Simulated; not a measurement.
# Simulated STM of Ti(0001)-(2x2)-Cl, fcc site, part 2 of 2

Aim: Tersoff-Hamann images and vacuum spectra of Ti(0001)-(2x2)-Cl, fcc site.

Plane-wave DFT, PBEsol, built-in PAW (the session's first sound run).

So far, work function, upper face (eV): step 2 (relaxation) 4.17; step 3 (images and spectra) 4.17.

**4. Another functional: hamiltonian.xc = "r2scan"**

This step: plane-wave DFT, r2SCAN, built-in PAW; Tersoff-Hamann images, but for the change named below.

The geometry is kept and the functional is r2SCAN; other changes against the main runs: but for the change named below files and cutoff 420 → 500.

input.yaml reads:

```yaml
crystal:
  lattice:
    - [5.9, 0.0, 0.0]
    - [2.95, 5.1095498823, 0.0]
    - [0.0, 0.0, 26.0855749784]
  atoms:
    - { symbol: Ti, position: [0.3333333333, 0.3333333333, 0.3258505901] }
    - { symbol: Ti, position: [0.3333333333, 0.8333333333, 0.3258505901] }
    - { symbol: Ti, position: [0.8333333333, 0.3333333333, 0.3258505901] }
    - { symbol: Ti, position: [0.8333333333, 0.8333333333, 0.3258505901] }
    - { symbol: Ti, position: [0.0, 0.0, 0.4156435121] }
    - { symbol: Ti, position: [0.0, 0.5, 0.4156435121] }
    - { symbol: Ti, position: [0.5, 0.0, 0.4156435121] }
    - { symbol: Ti, position: [0.5, 0.5, 0.4156435121] }
    - { symbol: Ti, position: [0.3307719865, 0.3307719865, 0.505896251] }
    - { symbol: Ti, position: [0.3307719865, 0.8384560271, 0.505896251] }
    - { symbol: Ti, position: [0.8384560271, 0.3307719865, 0.505896251] }
    - { symbol: Ti, position: [0.8333333333, 0.8333333333, 0.5030942248] }
    - { symbol: Ti, position: [-0.0077449602, -0.0077449602, 0.5878937705] }
    - { symbol: Ti, position: [-0.0077449602, 0.5154899204, 0.5878937705] }
    - { symbol: Ti, position: [0.5154899204, -0.0077449602, 0.5878937705] }
    - { symbol: Ti, position: [0.5, 0.5, 0.5852616595] }
    - { symbol: Cl, position: [0.1666666667, 0.1666666667, 0.6534707654] }
kpoints:
  mp_grid: { grid: [12, 12, 1] }
hamiltonian:
  xc: r2scan
scf:
  occupations: { method: fermi_dirac, width: 0.05 }
  convergence: { dr2_threshold: 1.0e-09 }
  n_extra_bands: 33
efield:
  axis: 3
  dipole_correction: true
  ramp_position: 0.97
  ramp_width: 0.06
output:
  band_densities: [{ e_range: [-0.5, 0] }, { e_range: [0, 0.5] }]
  write_potential: true
  write_density: true
  volumetric_format: npy
```

Launch:

```console
$ dft run input.yaml --threads 4 --pin off --max-ram 12288MiB --backend cpu --events-out ev --progress --plain --runs-dir out
```

The job ended after 3.2 min (4 threads of Arm Neoverse V1, shared host; peak memory 5.4 GiB).

This step gave:

```
energy at zero smearing        : -41148.8953 eV
work function, upper face      : 4.115 eV
work function, lower face      : 4.596 eV
dipole along the normal        : 0.08007 e·Å
decay constant at -0.5 V       : 1.169 Å⁻¹
decay constant at +0.5 V       : 1.107 Å⁻¹
step between the vacuum levels : -0.4806 eV
```

Tip height over the top atom over a1 and a2. Constant current at the density 3.637e-06 e/Å^3, sample bias -0.5 V.

Values in Å, 12 rows by 16 columns, each cell a mean:
```
3.52 3.39 3.21 3.03 2.93 3.01 3.17 3.37 3.50 3.61 3.68 3.72 3.73 3.71 3.67 3.60
3.64 3.56 3.45 3.34 3.24 3.22 3.28 3.40 3.51 3.61 3.68 3.72 3.75 3.75 3.73 3.69
3.70 3.65 3.59 3.52 3.45 3.40 3.41 3.46 3.53 3.60 3.66 3.71 3.74 3.75 3.74 3.73
3.70 3.68 3.64 3.60 3.56 3.52 3.51 3.52 3.55 3.60 3.64 3.67 3.70 3.71 3.72 3.71
3.64 3.63 3.62 3.61 3.59 3.57 3.56 3.56 3.57 3.59 3.60 3.62 3.63 3.64 3.64 3.64
3.52 3.52 3.53 3.54 3.55 3.56 3.57 3.58 3.58 3.57 3.57 3.56 3.54 3.53 3.52 3.52
3.32 3.32 3.34 3.39 3.44 3.49 3.54 3.57 3.58 3.57 3.55 3.51 3.46 3.41 3.36 3.33
3.03 3.02 3.04 3.11 3.23 3.36 3.45 3.53 3.57 3.58 3.55 3.50 3.42 3.31 3.18 3.08
2.80 2.77 2.77 2.79 2.92 3.15 3.33 3.47 3.55 3.59 3.58 3.54 3.46 3.33 3.12 2.91
2.83 2.73 2.72 2.72 2.76 2.97 3.21 3.42 3.52 3.60 3.62 3.60 3.54 3.44 3.25 3.02
3.10 2.88 2.75 2.72 2.75 2.90 3.14 3.37 3.50 3.60 3.65 3.66 3.63 3.56 3.44 3.28
3.37 3.19 2.95 2.79 2.77 2.92 3.14 3.36 3.49 3.61 3.67 3.70 3.70 3.66 3.59 3.49
```
Columns: a1 from 0 to 0.978; rows upwards: a2 from 0 to 0.978.

Tip height over the top atom over a1 and a2. Constant current at the density 4.056e-06 e/Å^3, sample bias +0.5 V.

Ten even steps from '_' (2.88 Å) to '@' (3.70 Å):
```
##**++--::......::==++**##%%%%@@@@@@@@@@@@%%##
%%##**++==--::::--==++**##%%%%@@@@@@@@@@@@@@%%
%%%%##**++========++++**##%%%%@@@@@@@@@@@@@@@@
@@%%%%####**++++++++**####%%%%@@@@@@@@@@@@@@@@
@@@@%%%%####********####%%%%%%@@@@@@@@@@@@@@@@
@@@@@@%%%%%%############%%%%%%@@@@@@@@@@@@@@@@
@@@@@@@@%%%%%%%%%%%%%%%%%%%%@@@@@@@@@@@@@@@@@@
@@@@@@@@@@%%%%%%%%%%%%%%%%%%%%@@@@@@@@@@@@@@@@
%%%%%%@@@@%%%%%%%%%%%%%%%%%%%%%%@@%%%%%%%%%%%%
%%%%%%%%%%%%%%%%%%@@@@@@@@%%%%%%%%%%%%%%%%%%%%
########%%%%%%%%%%@@@@@@@@@@%%%%%%%%%%########
********####%%%%%%%%@@@@@@@@%%%%%%######******
++++++++****####%%%%%%@@@@@@%%%%%%####**++++++
------====++****##%%%%%%@@@@%%%%%%##**++++====
::::::::::--==++**##%%%%%%%%%%%%%%##**++==--::
..______....::==++**##%%%%%%%%%%%%##**++==::..
____________..::==**##%%%%%%%%%%%%##**++==::..
______________..--++**##%%%%%%%%%%%%##**==--..
..____________..::==**##%%%%@@@@%%%%####++==::
::..____________::==++**##%%@@@@@@%%%%##**++--
==::..__________::--++**##%%%%@@@@@@%%%%##**++
++==::..________::--++**##%%%%@@@@@@@@%%%%##**
**++==::..____..::--++**##%%%%@@@@@@@@@@%%%%##
```
Columns: a1 from 0 to 0.978; rows upwards: a2 from 0 to 0.978.

The work function comes to 4.12 eV, -0.05 eV from the first level.

**5. Another functional: hamiltonian.xc = "lda"**

This step: plane-wave DFT, LDA, built-in PAW; Tersoff-Hamann images, but for the change named below.

The geometry is kept and the functional is LDA; other changes against the main runs: but for the change named below files.

input.yaml: that of step 4 with these lines changed.

```diff
@@ -26,3 +26,3 @@
 hamiltonian:
-  xc: r2scan
+  xc: lda
 scf:
```

Elapsed: 97 s, on 4 threads; peak memory 3.4 GiB; 6.4 min of CPU time.

This step gave:

| Item | Value |
| --- | --- |
| energy at zero smearing | -40243.4237 eV |
| work function, upper face | 4.350 eV |
| work function, lower face | 4.642 eV |
| dipole along the normal | 0.04854 e·Å |
| decay constant at -0.5 V | 1.174 Å⁻¹ |
| decay constant at +0.5 V | 1.133 Å⁻¹ |
| step between the vacuum levels | -0.2914 eV |

Tip height over the top atom over a1 and a2. Constant current at the density 3.782e-06 e/Å^3, sample bias -0.5 V.

Ten even steps from '_' (2.74 Å) to '@' (3.75 Å):
```
%%##**++--------++**##%%%%@@@@@@@@@@@@%%
%%%%##**++======++**##%%%%@@@@@@@@@@@@@@
@@%%%%##****++++****##%%%%@@@@@@@@@@@@@@
@@@@%%%%##**********##%%%%@@@@@@@@@@@@@@
@@@@@@%%%%############%%%%@@@@@@@@@@@@@@
@@@@@@%%%%%%##########%%%%%%@@@@@@@@@@@@
@@@@@@%%%%%%%%########%%%%%%%%@@@@@@@@@@
%%%%%%%%%%%%%%##########%%%%%%%%%%%%%%%%
%%%%%%%%%%%%%%############%%%%%%%%%%%%%%
########################################
************####################********
++==++++++****##################****++++
----------==++**################**++==--
::......::--==++**####%%%%%%####**++==--
..________..--==****##%%%%%%%%##****==--
::__________::--++**##%%%%%%%%%%##**++--
--..________..--++**##%%%%%%%%%%%%##**++
++--..______..--++**##%%%%@@@@@@%%%%##**
**==--..____..--==**##%%%%@@@@@@@@%%%%##
##**++--::..::--++**##%%%%@@@@@@@@@@%%%%
```
Columns: a1 from 0 to 0.95; rows upwards: a2 from 0 to 0.95.

Tip height over the top atom over a1 and a2. Constant current at the density 4.096e-06 e/Å^3, sample bias +0.5 V.

Values in Å, 12 rows by 16 columns, each cell a mean:
```
3.55 3.47 3.38 3.28 3.21 3.22 3.29 3.38 3.49 3.56 3.62 3.66 3.68 3.68 3.66 3.62
3.62 3.57 3.51 3.44 3.37 3.34 3.37 3.42 3.50 3.57 3.62 3.66 3.68 3.69 3.68 3.66
3.66 3.63 3.59 3.55 3.49 3.46 3.46 3.48 3.53 3.57 3.61 3.64 3.67 3.68 3.68 3.68
3.65 3.63 3.62 3.60 3.57 3.55 3.53 3.54 3.55 3.58 3.60 3.62 3.64 3.65 3.65 3.65
3.59 3.59 3.59 3.59 3.58 3.57 3.57 3.57 3.57 3.58 3.58 3.59 3.59 3.59 3.59 3.59
3.50 3.51 3.51 3.53 3.54 3.56 3.57 3.58 3.58 3.57 3.57 3.55 3.54 3.52 3.51 3.50
3.35 3.35 3.36 3.39 3.44 3.48 3.53 3.56 3.57 3.57 3.56 3.53 3.48 3.43 3.39 3.36
3.19 3.18 3.19 3.21 3.29 3.37 3.45 3.52 3.56 3.57 3.57 3.53 3.47 3.39 3.31 3.24
3.08 3.05 3.05 3.06 3.13 3.24 3.36 3.46 3.54 3.57 3.58 3.56 3.50 3.42 3.31 3.18
3.12 3.04 3.00 3.00 3.04 3.14 3.28 3.40 3.51 3.57 3.60 3.60 3.56 3.50 3.40 3.28
3.27 3.14 3.05 3.01 3.04 3.12 3.25 3.38 3.50 3.57 3.61 3.63 3.62 3.57 3.51 3.41
3.42 3.31 3.19 3.09 3.07 3.13 3.25 3.37 3.49 3.56 3.62 3.65 3.65 3.63 3.59 3.53
```
Columns: a1 from 0 to 0.95; rows upwards: a2 from 0 to 0.95.

The work function comes to 4.35 eV, +0.18 eV from the first level.

**6. The same run with other settings**

This step: plane-wave DFT, PBEsol, built-in PAW; Tersoff-Hamann images.

A run with a changed input: it repeats the earlier run that gave the images with kpoints.mp_grid.grid from [12, 12, 1] to [3, 3, 1]; its output block differs too.

input.yaml: that of step 5 with these lines changed.

```diff
@@ -24,5 +24,5 @@
 kpoints:
-  mp_grid: { grid: [12, 12, 1] }
+  mp_grid: { grid: [3, 3, 1] }
 hamiltonian:
-  xc: lda
+  xc: pbesol
 scf:
```

The job ended after 16 s (4 threads; peak memory 1.6 GiB; 62 s of CPU time).

```csv
quantity,this run,earlier run,difference
"work function, upper face (eV)",4.186,4.170,0.016
"work function, lower face (eV)",4.539,4.536,0.0034
dipole along the normal (e·Å),0.05890,0.06107,-0.0022
decay constant at -0.5 V (Å⁻¹),1.173,1.153,0.020
"corrugation at -0.5 V, setpoint from 3.5 Å (Å)",0.9073,1.030,-0.12
decay constant at +0.5 V (Å⁻¹),1.092,1.106,-0.015
"corrugation at +0.5 V, setpoint from 3.5 Å (Å)",0.7788,0.7167,0.062
```

What moves beyond 0.01 in its unit (for the dipole 0.5 % and 5e-5 e·Å, for corrugations under 0.1 Å a tenth of their size): corrugation at -0.5 V, setpoint from 3.5 Å (-0.123 Å), dipole along the normal (-0.00217 e·Å), corrugation at +0.5 V, setpoint from 3.5 Å (+0.0621 Å), decay constant at -0.5 V (+0.0205 Å⁻¹) and work function, upper face (+0.0164 eV), among others.

The change shows in the results, which are not taken further.

**7. Varying the input**

Another changed input: it repeats the earlier run that gave the images with scf.occupations.method from fermi_dirac to gaussian and scf.occupations.width from 0.05 to 0.3; its output block differs too.

input.yaml: that of step 6 with these lines changed.

```diff
@@ -24,3 +24,3 @@
 kpoints:
-  mp_grid: { grid: [3, 3, 1] }
+  mp_grid: { grid: [12, 12, 1] }
 hamiltonian:
@@ -28,3 +28,3 @@
 scf:
-  occupations: { method: fermi_dirac, width: 0.05 }
+  occupations: { method: gaussian, width: 0.3 }
   convergence: { dr2_threshold: 1.0e-09 }
```

The job ended after 96 s (4 threads; peak memory 3.4 GiB; 6.3 min of CPU time).

```csv
quantity,this run,earlier run,difference
"work function, upper face (eV)",4.164,4.170,-0.0051
"work function, lower face (eV)",4.475,4.536,-0.061
dipole along the normal (e·Å),0.05181,0.06107,-0.0093
decay constant at -0.5 V (Å⁻¹),1.152,1.153,-7.0e-4
"corrugation at -0.5 V, setpoint from 3.5 Å (Å)",1.031,1.030,7.0e-4
decay constant at +0.5 V (Å⁻¹),1.105,1.106,-0.0013
"corrugation at +0.5 V, setpoint from 3.5 Å (Å)",0.7173,0.7167,5.6e-4
```

What moves beyond 0.01 in its unit (for the dipole 0.5 % and 5e-5 e·Å, for corrugations under 0.1 Å a tenth of their size): dipole along the normal (-0.00926 e·Å) and work function, lower face (-0.0607 eV).

The change shows in the results, which are not taken further.

**8. Summary of results**

```
work function                                                         : 4.17 eV
filled states, sample bias -0.1 V, setpoint the mean density at 3.5 Å : corrugation 1.0 Å, highest 1.6 Å off the nearest upper atom (Ti)
filled states, sample bias -0.5 V, setpoint the mean density at 3.5 Å : corrugation 1.0 Å, highest 1.6 Å off the nearest upper atom (Ti)
filled states, sample bias -1 V, setpoint the mean density at 3.5 Å   : corrugation 0.54 Å, highest 1.6 Å off the nearest upper atom (Ti)
empty states, sample bias +0.1 V, setpoint the mean density at 3.5 Å  : corrugation 0.96 Å, highest 1.6 Å off the nearest upper atom (Ti)
empty states, sample bias +0.5 V, setpoint the mean density at 3.5 Å  : corrugation 0.72 Å, highest 1.7 Å off the nearest upper atom (Ti)
empty states, sample bias +1 V, setpoint the mean density at 3.5 Å    : corrugation 0.55 Å, highest 1.6 Å off the nearest upper atom (Ti)
```

What this shows: The bright spots lie over a site between the upper atoms in the filled states and over a site between the upper atoms in the empty states, with corrugations from 0.54 to 1.0 Å. Between 3 and 5 Å the density falls as exp(−2κz) with κ from 1.08 to 1.18 Å⁻¹, so the current drops by a factor of 8.7 to 11 per ångström. Windows of 0.1 eV or less hold few states of the mesh, so their images are sensitive to sampling. The Tersoff-Hamann model takes an s-wave tip and leaves out forces between tip and sample. The in-plane cell was held at the value typed in, not relaxed.

[Logs are printed without paths, hosts, clocks, repeated set-up lines and the standing remarks that a program may print on its own settings, such as how far it seeks lower states.]

[Hosts, paths, dates, database ids (printed as entryN), source tags and the programs' standing remarks are cut or masked in the printed files.]
